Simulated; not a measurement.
# Transmission past a defect: InAs wire along [110], 2 atoms a period, H-terminated, Fe placed on top of one In, part 3 of 3

Aim: how much does this defect scatter, and at which energies?

DFT PBE, plane waves, PAW; relaxation of a wire's period (the session's first sound run).

So far. Step 2 (Relaxation of atoms and period): The cell's length comes to 4.531 Å with spin left out. Step 3 (Bands of the perfect wire): At the computed energy nearest the Fermi level there are 0 channels a spin; the gap is 3.32 eV.

**4. Relaxing the junction (continued)**

Level of this step: DFT PBE, plane waves, PAW; relaxation of a junction in a wire, ends held.

Step by step:

```
step  energy less that of the first step (eV)  largest force component (eV/Å)
   1                                   0.0000                          2.9440
   2                                  -0.4596                          1.2842
   3                                  -0.5476                          0.8000
   4                                  -0.6198                          0.1718
   5                                  -0.6320                          0.0818
   6                                  -0.6364                          0.0406
```

The atoms that moved most (Å):

```
atom      dx      dy      dz  length
 H19  -0.313   0.018  -0.164   0.354
Fe43   0.106  -0.028   0.304   0.323
In20   0.114   0.041   0.007   0.121
 H24  -0.017   0.103   0.033   0.109
 H23   0.022   0.013   0.092   0.095
 H17   0.040  -0.023  -0.076   0.089
As21   0.029   0.005   0.080   0.085
 H22   0.039   0.003   0.070   0.080
```

Numbers from this step:

```yaml
energy_at_zero_smearing: -78090.7611 eV
total_moment: 3.916 μB
absolute_moment: 4.261 μB
```

Site moment by element, in μB:

```csv
element,atoms,mean,spread (r.m.s.),least,largest
H,28,0.00,0.00,0.00,0.01
In,7,0.00,0.00,0.00,0.00
As,7,0.00,0.00,0.00,0.00
Fe,1,2.45,0.00,2.45,2.45
```

The atoms farthest from the mean of their element:

| atom | x, y, z (Å) | site moment (μB) |
| --- | --- | --- |
| H24 | 3.55, 3.40, 13.62 | 0.01 |
| H22 | 6.87, 3.72, 15.93 | 0.00 |
| H16 | 6.88, 3.69, 11.28 | 0.00 |
| H19 | 3.26, 6.43, 13.43 | 0.00 |
| As15 | 5.86, 4.83, 11.27 | 0.00 |
| As21 | 5.85, 4.86, 15.94 | 0.00 |
| H23 | 6.85, 6.00, 15.95 | 0.00 |
| In20 | 4.44, 4.89, 13.60 | 0.00 |

The largest force component on a free atom ends at 0.041 eV/Å, under the limit of 0.06. Fe ends nearest to H at 1.69 Å and In at 2.69 Å; its sphere holds +2.45 μB.

**5. Transmission between the leads**

This step: DFT PBE, plane waves, PAW; transmission of a junction in a wire.

The cell is now read as a scatterer between two semi-infinite leads, named by two sites one period apart. The scattering states in its self-consistent potential are matched to the leads' states at each energy. One point across is taken, as for a wire in vacuum.

The input, input.yaml:

```yaml
crystal:
  lattice:
    - [10.27, 0.0, 0.0]
    - [0.0, 9.707, 0.0]
    - [0.0, 0.0, 31.7150433963]
  atoms:
    - { symbol: H, position: [0.347768556, 0.660772766, 1.0e-10] }
    - { symbol: In, position: [0.420752093, 0.499985981, 1.0e-10] }
    - { symbol: As, position: [0.566915626, 0.499985981, 0.0714285711] }
    - { symbol: H, position: [0.664873717, 0.382970602, 0.0714285711] }
    - { symbol: H, position: [0.664873717, 0.617001359, 0.0714285711] }
    - { symbol: H, position: [0.347768556, 0.339199195, 1.0e-10] }
    - { symbol: H, position: [0.347768556, 0.660772766, 0.1428571431] }
    - { symbol: In, position: [0.420752093, 0.499985981, 0.1428571431] }
    - { symbol: As, position: [0.566915626, 0.499985981, 0.2142857141] }
    - { symbol: H, position: [0.664873717, 0.382970602, 0.2142857141] }
    - { symbol: H, position: [0.664873717, 0.617001359, 0.2142857141] }
    - { symbol: H, position: [0.347768556, 0.339199195, 0.1428571431] }
    - { symbol: H, position: [0.3476968281, 0.6582591188, 0.2866569337] }
    - { symbol: In, position: [0.419731491, 0.4969809993, 0.2851934547] }
    - { symbol: As, position: [0.5709203695, 0.4973980633, 0.3553851873] }
    - { symbol: H, position: [0.6694263618, 0.3804779931, 0.3555506839] }
    - { symbol: H, position: [0.6687969428, 0.6146167746, 0.3547499581] }
    - { symbol: H, position: [0.34603317, 0.336565046, 0.2849069469] }
    - { symbol: H, position: [0.3172891584, 0.6626574061, 0.4234034865] }
    - { symbol: In, position: [0.4318621878, 0.5041718778, 0.428793708] }
    - { symbol: As, position: [0.569720335, 0.5005441681, 0.5025159139] }
    - { symbol: H, position: [0.6686361184, 0.3832760103, 0.5021974383] }
    - { symbol: H, position: [0.6670112034, 0.6183182478, 0.5029008867] }
    - { symbol: H, position: [0.3460731338, 0.3497845628, 0.4296014618] }
    - { symbol: H, position: [0.3463590225, 0.6603435099, 0.5726661747] }
    - { symbol: In, position: [0.4192932759, 0.4995254683, 0.5728856267] }
    - { symbol: As, position: [0.5687032753, 0.5005554734, 0.6434998617] }
    - { symbol: H, position: [0.6664936141, 0.3833733872, 0.6434692091] }
    - { symbol: H, position: [0.6664640494, 0.6177667846, 0.643379286] }
    - { symbol: H, position: [0.3463665729, 0.3387375827, 0.5729249389] }
    - { symbol: H, position: [0.347768556, 0.660772766, 0.7142857141] }
    - { symbol: In, position: [0.420752093, 0.499985981, 0.7142857141] }
    - { symbol: As, position: [0.566915626, 0.499985981, 0.7857142861] }
    - { symbol: H, position: [0.664873717, 0.382970602, 0.7857142861] }
    - { symbol: H, position: [0.664873717, 0.617001359, 0.7857142861] }
    - { symbol: H, position: [0.347768556, 0.339199195, 0.7142857141] }
    - { symbol: H, position: [0.347768556, 0.660772766, 0.8571428571] }
    - { symbol: In, position: [0.420752093, 0.499985981, 0.8571428571] }
    - { symbol: As, position: [0.566915626, 0.499985981, 0.9285714286] }
    - { symbol: H, position: [0.664873717, 0.382970602, 0.9285714286] }
    - { symbol: H, position: [0.664873717, 0.617001359, 0.9285714286] }
    - { symbol: H, position: [0.347768556, 0.339199195, 0.8571428571] }
    - { symbol: Fe, position: [0.4310687821, 0.7793793408, 0.438143735], spin: 2.45 }
magnetization:
  spin_polarized: true
kpoints:
  mp_grid: { grid: [1, 1, 3] }
scf:
  occupations: { method: fermi_dirac, width: 0.05 }
hamiltonian:
  xc: pbe
output:
  transmission:
    e_range: [-1.26, 1.26]
    de: 0.035
    kmesh: [1, 1]
    reduced_basis: true
    leads: [[37, 1]]
  dos: { projected: true, e_range: [-4, 3] }
  write_potential: true
  write_density: true
  volumetric_format: npy
  elf: true
basis:
  ecutwfc: "350 eV"
```

Started as:

```console
$ dft run input.yaml --threads 4 --pin off --max-ram 16384MiB --backend cpu --events-out ev --progress --plain --runs-dir out
```

Numbers of over 12 decimals in the logs are rounded to 6 here.

What it wrote:

```text
[...]
Crystal: 43 atoms, lattice volume = 3161.701 Å³
Basis set: ecut = 350 eV, 47059 PW (Γ)
Bands: 165, of which v1, the nominal top of the filled ones, is band 120 counted from 1 (119 counted from 0)
Symmetry: 1 space group operations
[...]
k-points: 2 of 3 (time reversal used)
[...]
Starting moments: Σ|m| = 2.45 μB on 1 of 43 sites
[...]
SCF iter   1: F=—  HF=-78097.605819 eV  |F-HF|=—  |Δ(HF+E_count)|=         —  Δρ=1.56e-2 (↑1.56e-2 ↓1.42e-2)  dr2=2.64e1  dr2_m=5.91e-1  M=2.428 μB ∫|m|=3.135 μB  β_m=0.30  ethr=3.10e-3  ⟨swp⟩=7.0  Hψ=2906  notcnv=0  defer=72
[...]
SCF iter  33: F=-78090.777046 eV  HF=-78090.777046 eV  |F-HF|=3.77e-8  |Δ(HF+E_count)|=   5.32e-8  Δρ=1.66e-6 (↑3.61e-7 ↓1.66e-6)  dr2=5.54e-8  dr2_m=1.96e-8  M=3.996 μB ∫|m|=4.327 μB  ethr=1.74e-11  ⟨swp⟩=18.0  Hψ=4466  notcnv=0
SCF 1 converged in 33 iterations: F = -78090.777046 eV  dr2 = 5.54e-8
[...]
transmission: 74 of 444 steps passed
transmission: 111 of 444 steps passed
[...]
transmission: 444 of 444 steps passed
[...]
SCF iter   4: F=—  HF=-78090.777017 eV  |F-HF|=—  |Δ(HF+E_count)|=   3.87e-3  Δρ=1.61e-5 (↑9.97e-6 ↓1.61e-5)  dr2=1.88e-5  dr2_m=1.22e-6  M=3.996 μB ∫|m|=4.325 μB  ethr=4.17e-7  ⟨swp⟩=1.0  Hψ=1434  notcnv=0
an SCF along what the orbitals of the run's state read of its open shells (or to have them read: on a GPU, or by another smearing), with the run's symmetry operations kept, reached no lower state that the run goes on to. This is no proof of a minimum
at 2 of the mixer's solves, the last at iteration 24, it left a direction of its history that read negative out of its fit and stepped the other way along it
WARN: The output density's exchange-correlation potential varies sharply where the density is thin. Do not read a vacuum level from v_tot or v_xc, or from such a field of the output density. On a cell that repeats whose density bears no net charge and no dipole along the vacuum's axis use v_es (v_loc + v_h of the components); under efield.dipole_correction with no amplitude use v_es + v_field, which holds any externa [...]
Second SCF, for the conductance: iteration 1, dr2 1.153e-5 eV
Second SCF, for the conductance: iteration 2, dr2 8.270e-6 eV
Second SCF, for the conductance: iteration 3, dr2 2.473e-6 eV
Second SCF, for the conductance: iteration 4, dr2 3.125e-7 eV
Second SCF, for the conductance: iteration 5, dr2 8.918e-9 eV
transmission: 74 of 444 steps passed
transmission: 111 of 444 steps passed
[...]
transmission: 444 of 444 steps passed
SCF converged after 33 iterations
Magnetization: 3.9962 μB (121.9981 up, 118.0019 down)
Absolute magnetization: 4.3304 μB (∫|ρ↑−ρ↓|, with the PAW one-centre terms)
[...]
Per-site moments (μB) at R_I (Å): [(-5.237834667089699e-6, 0.714206), (-9.055566179902151e-6, 0.714206), (-2.3964946257291137e-5, 0.625899), (3.710909516291782e-6, 0.625899), (3.093022532985923e-6, 0.625899), (-5.228325883714964e-6, 0.714206), (-4.215581114767128e-5, 0.714206), (-5.325156065460991e-5, 0.714206), (-0.000155796, 0.625899), (2.163008190683645e-5, 0.625899), (1.9089707179766053e-5, 0.625899), (-3.9738643 [...]
Free energy (F): -78090.777046 eV
[...]
Internal energy: -78090.775519 eV  (E = F + TS)
E sigma→0 (E₀):  -78090.776282 eV
Entropy (-TS):   -0.001527 eV (-0.036 meV/atom)
Fermi energy:    -1.749489 eV
[...]
--- Band table (eV) ---
  k-point 0 ↑: bands = [... 116 lower, -4.5092, -4.4751, -4.2179, -4.1223, -3.8124, -2.0628, -1.1243, -0.5229, ... 41 higher]
  k-point 1 ↑: bands = [... 116 lower, -4.5838, -4.3776, -4.2682, -4.1144, -3.8127, -2.0628, -1.0801, -0.6289, ... 41 higher]
  k-point 0 ↓: bands = [... 116 lower, -2.6842, -2.1873, -1.4381, -1.2800, -1.2029, -0.9048, -0.4012, -0.3203, ... 41 higher]
  k-point 1 ↓: bands = [... 116 lower, -2.6832, -2.1872, -1.4373, -1.2801, -1.1998, -0.8287, -0.5681, -0.3952, ... 41 higher]
--- Transmission ---
  basis      : 731 plane waves across, 37 finite elements along
  points     : 1, standing for a mesh of 1 x 1
[...]
crystal 0  : H4In1As1, at the sites [37, 1], period 4.5307 Å, over 18.12 Å; its Hamiltonian steps by up to 37.0 meV: too much for a lead, lay more layers or, if its atoms are ordered, name the step of that order
[...]
filled         : the energies don't show the level at which it is neutral, so that its conductances can be far off (widen output.transmission.e_range or lay more layers, and without a second SCF fill by fermi_dirac at their temperature on more k-points)
    channels       : 0.000000e0 up, 0.000000e0 down
    conductance    : 3.0452e-1 S/m² at 300 K; may be off by some 0.4 % by where its bands' edges are placed
    slowest decay  : 0.1720 /Å at (0.0000, 0.0000)
  junction   : crystal 0 to crystal 0, 3.03 to 30.22 Å
    transmission   : 0.000000e0 up, 0.000000e0 down
    error estimate : 0.000000e0 up, 0.000000e0 down from the reduction of the transverse basis, at the most 2.479381e-4 at 0.945000 eV
    conductance    : 9.8728e-2 S/m² at 300 K (9.9451e-2 on every other energy)
    error estimate : 0.7 % from the energy spacing and 0.0 % from band edges of the leads and from resonances (wavevectors taken as independent; lower de), 0.2 % from the reduction of the transverse basis, 325.6 % from the steps of its leads' Hamiltonians or their offsets (lay more layers)
    resistance     : 4.3138e12 Ω µm² beyond half of each lead's own
```

The job ended after 15 min (4 threads of Arm Neoverse V1, shared host; peak memory 6.4 GiB).

Numbers from this step:

```yaml
energy_at_zero_smearing: -78090.7763 eV
total_moment: 3.996 μB
absolute_moment: 4.330 μB
transmission_at_the_energy_nearest_the_fermi_level_spin_up: 0
transmission_at_the_energy_nearest_the_fermi_level_spin_down: 0
channels_at_the_energy_nearest_the_fermi_level_spin_up: 0
channels_at_the_energy_nearest_the_fermi_level_spin_down: 0
step_of_the_lead_s_hamiltonian: 37 meV
slowest_decay_in_the_lead_at_the_energy_nearest_the_fermi_level: 0.172 Å⁻¹
conductance_of_the_junction: 1.27e-15 G₀
```

Table of transmission by energy, zero at the Fermi level:

```csv
energy (eV),spin up,spin down
-1.26,0,0
-1.19,0,0
-1.12,0,0
-1.05,0,0
-0.98,0,0
-0.91,0,0
-0.84,0,0
-0.77,0,0
-0.70,0,0
-0.63,0,0
-0.59,0,0
-0.53,0,0
-0.46,0,0
-0.39,0,0
-0.32,0,0
-0.24,0,0
-0.17,0,0
-0.10,0,0
-0.04,0,0
0.00,0,0
0.04,0,0
0.10,0,0
0.17,0,0
0.24,0,0
0.32,0,0
0.39,0,0
0.46,0,0
0.53,0,0
0.59,0,0
0.63,0,0
0.70,0,0
0.77,0,0
0.84,0,0
0.91,0.101,0.738
0.98,0.179,0.766
1.05,0.219,0.774
1.12,0.234,0.776
1.16,0.234,0.775
1.19,0.230,0.774
1.26,0.207,0.771
```

The open channels of the lead by energy, zero at the Fermi level:

| energy (eV) | spin up | spin down |
| --- | --- | --- |
| -1.26 | 0 | 0 |
| -1.19 | 0 | 0 |
| -1.12 | 0 | 0 |
| -1.05 | 0 | 0 |
| -0.98 | 0 | 0 |
| -0.91 | 0 | 0 |
| -0.84 | 0 | 0 |
| -0.77 | 0 | 0 |
| -0.70 | 0 | 0 |
| -0.63 | 0 | 0 |
| -0.59 | 0 | 0 |
| -0.53 | 0 | 0 |
| -0.46 | 0 | 0 |
| -0.39 | 0 | 0 |
| -0.32 | 0 | 0 |
| -0.24 | 0 | 0 |
| -0.17 | 0 | 0 |
| -0.10 | 0 | 0 |
| -0.04 | 0 | 0 |
| 0.00 | 0 | 0 |
| 0.04 | 0 | 0 |
| 0.10 | 0 | 0 |
| 0.17 | 0 | 0 |
| 0.24 | 0 | 0 |
| 0.32 | 0 | 0 |
| 0.39 | 0 | 0 |
| 0.46 | 0 | 0 |
| 0.53 | 0 | 0 |
| 0.59 | 0 | 0 |
| 0.63 | 0 | 0 |
| 0.70 | 0 | 0 |
| 0.77 | 0 | 0 |
| 0.84 | 0 | 0 |
| 0.91 | 1 | 1 |
| 0.98 | 1 | 1 |
| 1.05 | 1 | 1 |
| 1.12 | 1 | 1 |
| 1.19 | 1 | 1 |
| 1.26 | 1 | 1 |

Projected DOS an atom over height of the atomic layer and energy from the Fermi level. Layers: In As In As In As In Fe As In As In As In As (hydrogen named only where alone); broadened by a Gaussian of 0.15 eV, since few k-points sample the long cell.

Ten even steps from '0' (0.00 states/eV) to '9' (5.01 states/eV), each cell a mean:
```
000000030000000
000000010000000
000000020000000
000000080000000
000000090000000
000000020000000
000000020000000
000000070000000
000000030000000
000000030000000
000000010000000
000000000000000
000000000000000
000000020000000
000000050000000
000000040000000
000000020000000
010100050010000
000000090000000
202010170202020
202030010202020
000000000000000
```
Columns: height of the atomic layer (Å) from 3.2e-9 to 29.4 (not evenly spaced); rows upwards: energy from the Fermi level (eV) from -3.98 to 1.47.

Spin density in the ca plane at fractional y = 0.497, with atoms of In and As within 0.2 Å of it.

Ten even steps from '0' (-7.19 × 1e-3 e/Å³) to '9' (8.78 × 1e-3 e/Å³), each cell a mean:
```
44444444444444444444444444444444444444444444
44444444444444444444444444444444444444444444
44444444444444444444444444444444444444444444
44444444444444444444444444444444444444444444
44444444444444444444444444444444444444444444
44444444444444444444444444444444444444444444
44444444444444444444444444444444444444444444
44444444444444444444444444433344444444444445
44444444444444444444444444333344323444444335
44444444444444444444444443322345203444444214
44444444444444444444444443333446203543444204
44444444444444444444444443334431024431235410
44444444444444444444444444444443345335424543
44444444444444444444444444444444455359733444
44444444444444444444444444444444456557533444
44444444444444444444444444444444456777654444
44444444444444444444444444444444456788765444
44444444444444444444444444444444455666654444
44444444444444444444444444444444445555554444
44444444444444444444444444444444444444444444
44444444444444444444444444444444444444444444
44444444444444444444444444444444444444444444
44444444444444444444444444444444444444444444
44444444444444444444444444444444444444444444
```
Columns run along c (16.0 Å, from fractional 0.00 to 0.50 of the cell), rows up along a (10.3 Å). Atoms in or near the plane, at fractional coordinates: In at (0.00, 0.42), As at (0.07, 0.57), In at (0.14, 0.42), As at (0.21, 0.57), In at (0.29, 0.42), As at (0.36, 0.57), In at (0.43, 0.43), As at (0.50, 0.57).

ELF in the ca plane at fractional y = 0.497, with atoms of In and As within 0.2 Å of it. It is the smooth field of the valence electrons, not physical close to the nuclei.

Ten even steps from '0' (0.00) to '9' (0.81), each cell a mean:
```
00000000000000000000000000000000000000000000
00000000000000000000000000000000000000000000
00000000000000000000000000000000000000000000
00000000000000000000000000000000000000000000
00000000000000000000000000000000000000000000
00000111000000000111100000000111100000000011
00012232210000011233211000001233321000000123
00234455432000123455432100123455543200012345
02465555564211356555565311256554566421135665
14787323787422688522578622488632478732258862
23798424898322599622699522489732489632248973
22489867994222269966896222249987898322225997
12248999852211237999972211225899984210022689
00224676423000223577532200032466632210022346
01321122123100232122123200132111112321133211
23321000123323322000023332332100012333332100
33320000022333321000012333332000001233332100
22210000012222210000001222221000001122221000
11100000001111100000000111110000000001000000
00000000000000000000000000000000000000000000
00000000000000000000000000000000000000000000
00000000000000000000000000000000000000000000
00000000000000000000000000000000000000000000
00000000000000000000000000000000000000000000
```
Columns run along c (16.0 Å, from fractional 0.00 to 0.50 of the cell), rows up along a (10.3 Å). Atoms in or near the plane, at fractional coordinates: In at (0.00, 0.42), As at (0.07, 0.57), In at (0.14, 0.42), As at (0.21, 0.57), In at (0.29, 0.42), As at (0.36, 0.57), In at (0.43, 0.43), As at (0.50, 0.57).

Electrostatic potential energy in the ca plane at fractional y = 0.497, with atoms of In and As within 0.2 Å of it. With pseudopotentials it is smooth inside the atoms' cores, unlike the true potential.

Ten even steps from '0' (-40 eV) to '9' (2 eV), each cell a mean:
```
99999999999999999999999999999999999999999999
99999999999999999999999999999999999999999999
99999999999999999999999999999999999999999999
99999999999999999999999999999999999999999999
99999999999999999999999999999999999999999999
99999999999999999999999999999999999999999999
99999999999999999999999999999999999999999999
99999999877899999999987789999999987789999999
89999997555589999999755558999999855557999999
79999985699568999998579856999998659965899999
78888885799668888888579956888888669975888889
88655787565578632478656557865578756657875467
85100278877886200047877788610026887778720004
73000058999986100027899998400004899998600002
84000168999987300048999998500015899998610003
87423589999998754578999998742257999999853247
98878899999999988899999999987789999999988788
99999999999999999999999999999999999999999999
99999999999999999999999999999999999999999999
99999999999999999999999999999999999999999999
99999999999999999999999999999999999999999999
99999999999999999999999999999999999999999999
99999999999999999999999999999999999999999999
99999999999999999999999999999999999999999999
```
Columns run along c (16.0 Å, from fractional 0.25 to 0.75 of the cell; values clipped at the 3rd and 97th percentile), rows up along a (10.3 Å). Atoms in or near the plane, at fractional coordinates: In at (0.29, 0.42), As at (0.36, 0.57), In at (0.43, 0.43), As at (0.50, 0.57), In at (0.57, 0.42), As at (0.64, 0.57), In at (0.71, 0.42).

The conductance is 1.3e-15 G₀, with 0 spin-up and 0 spin-down channels open in the lead. The lead's Hamiltonian steps by 37.0 meV, which the program calls too much for a lead. The largest term of the program's error estimate is 326 %.

**6. Results**

```
conductance, Fe placed on top of one In : 1.3e-15 G₀ (one error term of 326 %, so a rough value at best)
```

What this shows: Summed over the computed window, 47 % of the lead's open channels pass the defect. The undoped leads have a gap, so the conductance at their level is exponentially small; the transmission in the bands is what a gate or doping would reach. Transport is coherent and elastic here: the atoms are frozen, so scattering by vibrations plays no part. Adsorbates are named by the site where they were placed; the distances after each relaxation show where they ended. Plain hydrogen on a compound's surface is a simple closure: it may leave surface states, and facets that end in unlike atoms put a field across the wire, both of which shrink the gap. No search over magnetic orders was made; another may lie lower. In 1 run the program finds the step of the lead's Hamiltonian too large, so longer leads may change the transmission. One term of the program's error estimate for a conductance, of a junction or of the perfect wire, reaches 326 % in this session. A cutoff under the files' recommended one was taken to save time; its effect on T(E) was not tested here.

[Logs are printed without paths, hosts, clocks, repeated set-up lines and the standing remarks that a program may print on its own settings, such as how far it seeks lower states.]

[Hosts, paths, dates, database ids (printed as entryN), source tags and the programs' standing remarks are cut or masked in the printed files.]
